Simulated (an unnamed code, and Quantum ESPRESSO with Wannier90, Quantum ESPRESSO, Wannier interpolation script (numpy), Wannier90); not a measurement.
# free-standing square Co monolayer, spacing 3.0 A in the unnamed code and in Quantum ESPRESSO with Wannier90

Aim: run one cell of free-standing square Co monolayer, spacing 3.0 A through two programs and see how far the Hall conductivities agree.

Program: unnamed code, and Quantum ESPRESSO with Wannier90. Level of theory: PBE, plane waves, spinors with spin–orbit coupling; Wannier interpolation. Results are calculated unless marked as measured.

## (1) The starting structure

The cell holds 1 atom: 1 Co. Its edges and angles: a = 3.000 Å, b = 3.000 Å, c = 14.000 Å, α = 90.0°, β = 90.0°, γ = 90.0°. model lattice. Vacuum lies along c.

 

## (2) Self-consistent run, the unnamed code

Without spin–orbit coupling the anomalous Hall conductivity of a collinear magnet vanishes, so the run uses two-component states. It also sets the energy scale for the windows of the Wannier step. With the coupling on, the direction of the moments lowers the symmetry and decides which components may be finite. A path through the zone is solved too, as a test for the model.

Starting order: parallel moments, majority spin along (0.00, 0.00, 1.00).

File input.yaml:

```yaml
crystal:
  lattice:
    - [3.0, 0.0, 0.0]
    - [0.0, 3.0, 0.0]
    - [0.0, 0.0, 14.0]
  atoms:
    - { symbol: Co, position: [0.0, 0.0, 0.5], spin: 2.0, spin_axis: [0.0, 0.0, 1.0] }
kpoints:
  mp_grid: { grid: [7, 7, 1] }
  band_path:
    path: [[0.0, 0.0, 0.0], [0.0, 0.5, 0.0], [0.5, 0.5, 0.0], [0.0, 0.0, 0.0]]
    npoints: 15
scf:
  occupations: { method: fermi_dirac, width: 0.05 }
  n_extra_bands: 11
  max_iter: 120
hamiltonian:
  xc: pbe
  pseudopotentials: { kind: nc_fr }
magnetization:
  noncollinear: true
  spin_orbit: true
basis:
  ecutwfc: 1040.0
output:
  write_bands: true
  eigenvalues: true
checkpoint:
  write: ck
```

Run with:

```sh
> dft run input.yaml --threads 2 --pin off --max-ram 6144MiB --backend cpu --events-out ev --progress --plain --runs-dir out
```

Numbers of over 12 decimals in the logs are rounded to 6 here.

Output:

```text
Warning: basis.ecutwfc = 1040 eV is below the records' recommended 1306.14654 eV, and the density's cutoff is lower with it unless basis.ecutrho_ratio is high enough to keep the records' density cutoff: compare with a run at a higher cutoff
scf.n_extra_bands = 11 over 17 filled bands (N_el = 17.0): the run solves 28 bands
Engine: dft, aarch64-unknown-linux-gnu
Pseudopotentials: kind: nc_fr
[...]
k-point 0: bands = [... 13 lower, -3.5948, -3.5146, -3.0161, -2.0902, -2.0137, -1.6947, -1.0482, -0.8570, ... 7 higher]
  k-point 1: bands = [... 13 lower, -3.7052, -3.5358, -2.9258, -2.2853, -2.0358, -1.6296, -1.1301, -0.4357, ... 7 higher]
  k-point 2: bands = [... 13 lower, -3.7839, -3.5210, -2.6276, -2.6113, -2.0148, -1.4814, -1.3090, 0.6819, ... 7 higher]
  k-point 9: bands = [... 13 lower, -2.6196, -2.5433, -2.5428, -1.5532, -1.1809, 0.7599, 1.0616, 2.5750, ... 7 higher]
[key lines of the parts left out:]
SCF converged after 18 iterations
Magnetization: |M| = 2.0993 μB,  M = (+0.0000, -0.0000, +2.0993) μB
Free energy (F): -4160.498486 eV
Fermi energy:    -2.044052 eV
```

Elapsed: 45 s, on 2 threads of Arm Neoverse V2, shared host; peak memory 0.94 GiB.

This step gave:

* Fermi energy: -2.044 eV
* magnetization: 2.099 μB

The run ends ferromagnetic, in the typed pattern.

The cutoff lies under the one recommended for these potentials, to save time; total energies need not be converged at it.

## (3) Overlaps and projections

Hall sums need up to millions of k-points, far too many to solve directly. Wannier functions carry the Hamiltonian from a coarse mesh to any point. States in the frozen window are kept exactly on the mesh, and the wide outer window gives the s and p orbitals states to project on.

Trial orbitals: Co 4s, Co 4p and Co 3d (18 spinor functions). The windows are counted from the Fermi energy of the run before: outer to 38.0 eV above it, frozen to 3.0 eV.

input.yaml, the sections that differ from step 2:

```yaml
kpoints:
  mp_grid: { grid: [7, 7, 1] }
checkpoint:
  read: ck
  post_process_only: true
output:
  wannier:
    kmesh: [5, 5, 1]
    projections:
      - { species: Co, l: s, shell: 4 }
      - { species: Co, l: p, shell: 4 }
      - { species: Co, l: d, shell: 3 }
    seedname: w
    disentanglement:
      window: [-6.03, 35.96]
      frozen_window: [-6.03, 0.96]
      conv_tol: 1.0e-07
      mix: 1.0
    minimise: true
    conv_tol: 1.0e-05
    max_iter: 1500
    write_tb: true
    ahc: { kmesh: [15, 15, 1], sigma_tolerance_s_per_cm: 25.0 }
# crystal, scf, hamiltonian, magnetization, basis: as in step 2
```

Output:

```text
[...]
Co: the file doesn't list 4p, so it is added from the neutral free atom
[...]
Crystal: 1 atoms, lattice volume = 126.000 Å³
Basis set: ecut = 1040 eV, 9585 PW (Γ)
Bands: 28, of which v1, the nominal top of the filled ones, is band 17 counted from 1 (16 counted from 0)
Symmetry: 8 space group operations + 8 with time reversal
[...]
k-points: 10 of 49 (time reversal used)
[...]
Wannier search: line search 1 of at most 1500: gauge-dependent spread (as the search counts it) 9.0088021 Å², largest recent change 2.4e0 Å² and fall left 2.8e-2 Å² against conv_tol 1.0e-5 Å², 0 stops escaped
WARN: <dir> by an estimate from the overlaps, the levels of the selected subspace lie 0.029 eV from the frozen bands on average, midway between mesh points. Up to 0.02 eV counts as a good interpolation. More projections, another frozen window or a finer output.wannier.kmesh can bring them closer
[key lines of the parts left out:]
Magnetization: |M| = 2.0993 μB,  M = (+0.0000, +0.0000, +2.0993) μB
Free energy (F): -4160.498486 eV
Fermi energy:    -2.044052 eV
```

Run time: 4.4 min. Hardware: 2 threads; peak memory 2.3 GiB.

This step gave:

* gauge-invariant spread: 14.99 Å²
* total spread: 19.13 Å²
* line searches of the spread: 63
* subspace iterations: 39
* mean miss of frozen states between mesh points: 0.02940 eV

## (4) Interpolation on dense meshes

Now the model is summed over the zone. Several meshes show the convergence; the finer ones use the symmetry of the state to skip equivalent points.

A script picks the subspace from the projections, lowers the spread by a short descent, and takes spin and orbital operators from the orthonormalised projections. Pairs of states closer than 0.02 eV are damped in the spin and orbital sums (the key broadening serves the optics alone). Meshes are rounded to multiples of the Wannier mesh, and the results are averaged over the point group, which imposes its zeros and equalities. The tops of the windows are set anew from the energies on the Wannier mesh. The cell holds 14.0 Å along the normal, vacuum included. Logs give S/cm of that cell; tables and results give the sheet's conductance, and components with a current or field along the normal have no meaning. The axis is that of the majority spin, which the programs print as a positive magnetization.

File berry.in:

```
seed = w
model = projections
fermi_energy = -2.04405
temperature = 200
threads = 2
electrons = 9
moments = -0.000 -0.000 1.993
meshes = 55 55 1  115 115 1  175 175 1
reduce_mesh = true
outer_window = -6.03 35.82
frozen_window = -6.03 0.96
subspace_iterations = 15
spread_steps = 150
start = atomic
broadening = 0.1
plane = -0.5 -0.5 -0.0  1 0 0  0 1 0
plane_points = 61
node_window = 0.2
node_mesh = 14
tight_binding_limit = true
bands_file = bands.tsv
path = 0 0 0  0 0.5 0  0.5 0.5 0  0 0 0
check_window = 1.5
```

Run with:

```sh
> python berry.py berry.in
```

Output:

```text
Wannier interpolation of Berry-phase quantities

 bands 154, functions 18, k-points 25 (5 5 1), neighbours 6
 states in the outer window: 117 to 145; frozen: 12 to 14
 subspace: Omega_I = 14.2974 A^2 after 15 iterations; least singular value of the projections 2.06e-01; spread descent 27 steps; share on the trial orbitals 0.9655
 total spread 23.1402 A^2
   n      centre (A)                     spread (A^2)
   1    0.0000    0.0000    7.0000     2.0280
   2    0.0000    0.0000    7.0000     2.0595
   3    0.0000    0.0000    7.0000     3.2658
   4    0.0000    0.0000    7.0000     2.9777
   5    0.0000    0.0000    7.0000     1.8556
   6    0.0000    0.0000    7.0000     1.9257
[...]
sums are averaged over 16 operations of the point group (8 with time reversal)
 Fermi level of the model for 9 electrons at 200 K: -2.0647 eV (-21 meV from the typed one)

 bands on the path within 1.5 eV of the Fermi level: miss against the run's own, r.m.s. 39.0 meV, largest 367 meV (602 levels)
 model ready after 3 s

 anomalous Hall conductivity at the Fermi level (S/cm)
   mesh            T = 0: yz          zx          xy    |  T: yz          zx          xy       seconds   points summed
   55   55    1          0.0         0.0       113.4  |         0.0         0.0        99.7       0.7      3025
  115  115    1          0.0         0.0       116.8  |         0.0         0.0       100.8       0.5      1950
  175  175    1          0.0         0.0       118.9  |         0.0         0.0       100.3       1.0      4275
 mesh 55 55 1: spin Hall z:xy x:yz y:zx      35.5       0.5       4.9; orbital     265.8       4.0     -16.8; Nernst   0.000   0.000   0.415
 mesh 115 115 1: spin Hall z:xy x:yz y:zx      35.4       0.5       5.1; orbital     266.3       3.9     -16.7; Nernst   0.000   0.000   0.425
 mesh 175 175 1: spin Hall z:xy x:yz y:zx      35.2       0.5       5.1; orbital     266.7       3.9     -16.7; Nernst   0.000   0.000   0.438
 without the off-diagonal position elements, mesh 115 115 1, at T:         0.0         0.0       102.5
 largest part removed by the averaging on the shifted mesh 55 55 1 (noise of model and mesh): ahc 0, shc 2, ohc 1

 at the Fermi level, T = 200 K: states below 9.000, density of states 4.316 /eV a cell
 anomalous Nernst conductivity yz zx xy (A/(m K)):     0.000     0.000     0.438
 plasma energies xx yy zz (eV):    3.268    3.268    0.000
 spin moment of the model (muB):    0.000    0.000    2.196
 orbital moment about the atoms (muB):   0.0000   0.0000   0.2456
 spin Hall conductivity ((hbar/e) S/cm); rows current, columns field
   x         0.0        0.0        0.0
             0.0        0.0        0.5
             0.0       -5.1        0.0
   y         0.0        0.0       -0.5
             0.0        0.0        0.0
             5.1        0.0        0.0
   z         0.0       35.2        0.0
           -35.2        0.0        0.0
             0.0        0.0        0.0
 orbital (atom-centred) Hall conductivity ((hbar/e) S/cm); rows current, columns field
   x         0.0        0.0        0.0
             0.0        0.0        3.9
             0.0       16.7        0.0
   y         0.0        0.0       -3.9
             0.0        0.0        0.0
           -16.7        0.0        0.0
   z         0.0      266.7        0.0
          -266.7        0.0        0.0
             0.0        0.0        0.0
[...]
curvature map on 61 x 61 points: largest |Omega| x y z (A^2)        0.0        0.0       27.3

 touching points of neighbouring bands within 0.2 eV: 6 found (0 s; the search isn't exhaustive)
    k (fractional)              lower band  E-EF (eV)  Chern number
   0.3699   0.2205   0.0000        9      -0.151 line or unresolved
   0.2205   0.3699   0.0000        9      -0.151 line or unresolved
   0.3713  -0.1866   0.0000        9      -0.150 line or unresolved
  -0.1866   0.3713   0.0000        9      -0.150 line or unresolved
  -0.4210  -0.1136   0.0000        9       0.148 line or unresolved
  -0.1136  -0.4210   0.0000        9       0.148 line or unresolved

 done after 7 s
```

Elapsed: 7.2 s, on 2 threads; peak memory 0.31 GiB; 9.9 s of CPU time.

Counting electrons on the dense mesh moves the Fermi energy by -21 meV from the typed one; the mesh and smearing of the self-consistent run and the miss of the model all enter. All sums of the script use the moved value.

The model follows the run's bands within 1.5 eV of the Fermi energy to 39 meV r.m.s. and 367 meV at worst, inside the 50 and 400 meV that were set as limits.

On the meshes from coarse to fine the Hall conductance at 200 K reads 0.360, 0.364 and 0.362 e²/h. The last step changes it by under 1 %, so at the Fermi energy the sum has settled for this model.

On the meshes from coarse to fine the spin Hall component z:xy at 200 K reads 0.128, 0.128 and 0.127 (hbar/e) e²/h. The last step changes it by under 1 %, so at the Fermi energy the sum has settled for this model.

T = 200 K, mesh [175, 175, 1]. The anomalous Hall conductivity, xy by shift of the Fermi energy, zero at the neutral filling:

```tsv
shift of the Fermi energy (eV)	anomalous Hall conductivity, xy (e²/h)
-1.50	-0.73
-1.40	-0.215
-1.30	-0.133
-1.20	-0.12
-1.10	-0.121
-1.00	-0.129
-0.90	-0.146
-0.80	-0.17
-0.65	-0.189
-0.55	-0.696
-0.45	-0.944
-0.35	-0.945
-0.25	-1.74
-0.15	-0.92
-0.05	0.368
0.00	0.362
0.05	0.142
0.15	0.107
0.25	0.168
0.35	0.249
0.45	0.403
0.55	0.986
0.65	1.68
0.80	0.267
0.90	0.224
1.00	0.164
1.10	0.126
1.20	0.099
1.30	0.076
1.40	0.064
1.50	0.057
```

T = 200 K, mesh [175, 175, 1]. The spin Hall conductivity, z:xy by shift of the Fermi energy, zero at the neutral filling:

```tsv
shift of the Fermi energy (eV)	spin Hall conductivity, z:xy ((hbar/e) e²/h)
-1.50	0.094
-1.40	0.009
-1.30	0.022
-1.20	0.013
-1.10	0.002
-1.00	-0.011
-0.90	-0.027
-0.80	-0.05
-0.65	-0.152
-0.55	-0.387
-0.45	-0.451
-0.35	-0.486
-0.25	-0.886
-0.15	-0.469
-0.05	0.143
0.00	0.127
0.05	0.018
0.15	0.064
0.25	0.1
0.35	0.141
0.45	0.219
0.55	0.507
0.65	0.736
0.80	0.158
0.90	0.126
1.00	0.094
1.10	0.073
1.20	0.059
1.30	0.047
1.40	0.041
1.50	0.039
```

## (5) Self-consistent run, Quantum ESPRESSO

The second program starts from the same cell and the same pattern of moments (typed as fractions of the valence charge, somewhat larger).

Starting order: parallel moments, majority spin along (0.00, 0.00, 1.00).

File scf.in:

```
&control
  calculation = 'scf', prefix = 'w', outdir = './tmp', pseudo_dir = './pseudo'
/
&system
  ibrav = 0, nat = 1, ntyp = 1
  ecutwfc = 82
  occupations = 'smearing', smearing = 'fd', degauss = 0.003675
  nbnd = 29
  noncolin = .true., lspinorb = .true.
  starting_magnetization(1) = 0.176, angle1(1) = 0.0000, angle2(1) = 0.0000
/
&electrons
  conv_thr = 1e-09, mixing_beta = 0.4, mixing_mode = 'plain', electron_maxstep = 100
/
CELL_PARAMETERS angstrom
 3.00000000 0.00000000 0.00000000
 0.00000000 3.00000000 0.00000000
 0.00000000 0.00000000 14.00000000
ATOMIC_SPECIES
 Co 1.0 Co.upf
ATOMIC_POSITIONS crystal
 Co 0.00000000 0.00000000 0.50000000
K_POINTS automatic
 7 7 1 0 0 0
```

Run with:

```sh
> OMP_NUM_THREADS=1 mpirun -n 2 pw.x -nk 2 -in scf.in > scf.out
```

Output:

```text
[excerpt: banner, timings and solver notes left out]
Program PWSCF v.7.5 starts
     bravais-lattice index     =            0
     lattice parameter (alat)  =       5.6692  a.u.
     unit-cell volume          =     850.2901 (a.u.)^3
     number of atoms/cell      =            1
     number of atomic types    =            1
     number of electrons       =        17.00
     number of Kohn-Sham states=           29
[...]
Called by *egterg:
     Called by h_psi:
     General routines
     Parallel routines
=------------------------------------------------------------------------------=
   JOB DONE.
=------------------------------------------------------------------------------=
=------------------------------------------------------------------------------=
   JOB DONE.
=------------------------------------------------------------------------------=
[key lines of the parts left out:]
total magnetization       =     0.00    -0.00     2.06 Bohr mag/cell
!    total energy              =    -305.79027648 Ry
the Fermi energy is    -2.2669 ev
convergence has been achieved in  16 iterations
```

Hardware: 2 MPI ranks.

This step gave:

| Item | Value |
| --- | --- |
| Fermi energy | -2.267 eV |
| magnetization | 0, 0, 2.06 μB |
| absolute magnetization | 2.25 μB |

The run ends ferromagnetic, in the typed pattern.

## (6) States on the Wannier mesh

This interface needs every point of a uniform mesh, without symmetry, and many empty states for the outer window.

File nscf.in:

```
&control
  calculation = 'nscf', prefix = 'w', outdir = './tmp', pseudo_dir = './pseudo', verbosity = 'low'
/
&system
  ibrav = 0, nat = 1, ntyp = 1
  ecutwfc = 82
  occupations = 'smearing', smearing = 'fd', degauss = 0.003675
  nbnd = 89
  noncolin = .true., lspinorb = .true.
  starting_magnetization(1) = 0.176, angle1(1) = 0.0000, angle2(1) = 0.0000
  nosym = .true., noinv = .true.
/
&electrons
  conv_thr = 1e-09, mixing_beta = 0.4, mixing_mode = 'plain', electron_maxstep = 100, diago_full_acc = .true.
/
CELL_PARAMETERS angstrom
 3.00000000 0.00000000 0.00000000
 0.00000000 3.00000000 0.00000000
 0.00000000 0.00000000 14.00000000
ATOMIC_SPECIES
 Co 1.0 Co.upf
ATOMIC_POSITIONS crystal
 Co 0.00000000 0.00000000 0.50000000
K_POINTS crystal
25
 0.0000000000 0.0000000000 0.0000000000 0.04000000
 0.0000000000 0.2000000000 0.0000000000 0.04000000
 0.0000000000 0.4000000000 0.0000000000 0.04000000
 ... (the rest of the uniform mesh)
```

Run with:

```sh
> OMP_NUM_THREADS=1 mpirun -n 2 pw.x -nk 2 -in nscf.in > nscf.out
```

Output:

```text
[excerpt: banner, timings and solver notes left out]
[banner, memory and clock lines left out]
     bravais-lattice index     =            0
     lattice parameter (alat)  =       5.6692  a.u.
     unit-cell volume          =     850.2901 (a.u.)^3
     number of atoms/cell      =            1
     number of atomic types    =            1
     number of electrons       =        17.00
     number of Kohn-Sham states=           89
     kinetic-energy cutoff     =      82.0000  Ry
     charge density cutoff     =     328.0000  Ry
[...]
16.4905  16.6390  17.9225  17.9591  17.9640  17.9858  18.0032  18.0268
    18.1892  18.1910  19.5160  19.6279  19.9215  19.9470  20.0695  20.1103
    20.7648  20.7745  21.5144  21.5720  23.0175  23.0679  23.0815  23.0958
    23.1471  23.1683  23.3033  23.3166  23.7212  23.7374  24.0071  24.0296
    24.0498
     the Fermi energy is    -2.2465 ev
     (compare with:    -2.2669 eV, computed in scf)
     XML data file, pseudopotentials, collected wavefunctions
```

## (7) Overlaps, projections and spin matrices

Overlaps between neighbouring points give spreads and the position operator; the spin matrices serve the spin current.

File pw2wan.in:

```
&inputpp
  outdir = './tmp', prefix = 'w', seedname = 'w'
  write_mmn = .true., write_amn = .true., write_spn = .true., spn_formatted = .true.
/
```

Run with:

```sh
> OMP_NUM_THREADS=1 mpirun -n 2 pw2wannier90.x -in pw2wan.in > pw2wannier90.out
```

Output:

```text
[excerpt: banner, timings and solver notes left out]
[banner, memory and clock lines left out]
     Reading nscf_save data
     ./tmp/w.save/
     IMPORTANT: XC functional enforced from input :
     Exchange-correlation= PBE
                           (   1   4   3   4   0   0   0)
     Any further DFT definition will be discarded
     Please, verify this is what you really want
     Reading collected, re-writing distributed wavefunctions
      Spin CASE ( non-collinear )
  Wannier mode is: standalone
  -----------------
  *** Reading nnkp
  -----------------
[...]
0.000000    0.000000    2.333333  1  1  1    1.000000
[... cut ...]
  *** Compute  A projections
  Number of local k points =       25
  AMN calculated
  ---------------
  *** Compute  M
  ---------------
  Number of local k points =       25
  MMN calculated
  ------------------
  *** Compute  Spin
  ------------------
  Number of local k points =       25
  SPIN calculated
  *** Orbital terms are not computed
  *** SHC terms are not computed
  ----------------
  *** Write bands
  ----------------
  *** Plot info is not printed
  *** Parity info is not printed
  ------------
  *** Stop pp
  ------------
     Internal routines:
     Internal routines:
```

(Continued in part 2 of 2.)

[Logs and program files are shortened in this print: banners, set-up blocks, solver, clock and traceback lines can be left out without a mark of their own.]

[Logs are printed without paths, hosts, clocks, repeated set-up lines and the standing remarks that a program may print on its own settings, such as how far it seeks lower states.]

[Hosts, paths, dates, database ids (printed as entryN), source tags and the programs' standing remarks are cut or masked in the printed files.]

[Where a cell is said to come from a database of computed structures, the database is the Materials Project.]

[Lattice constants of own cells that a recipe calls measured were typed without a cited source.]
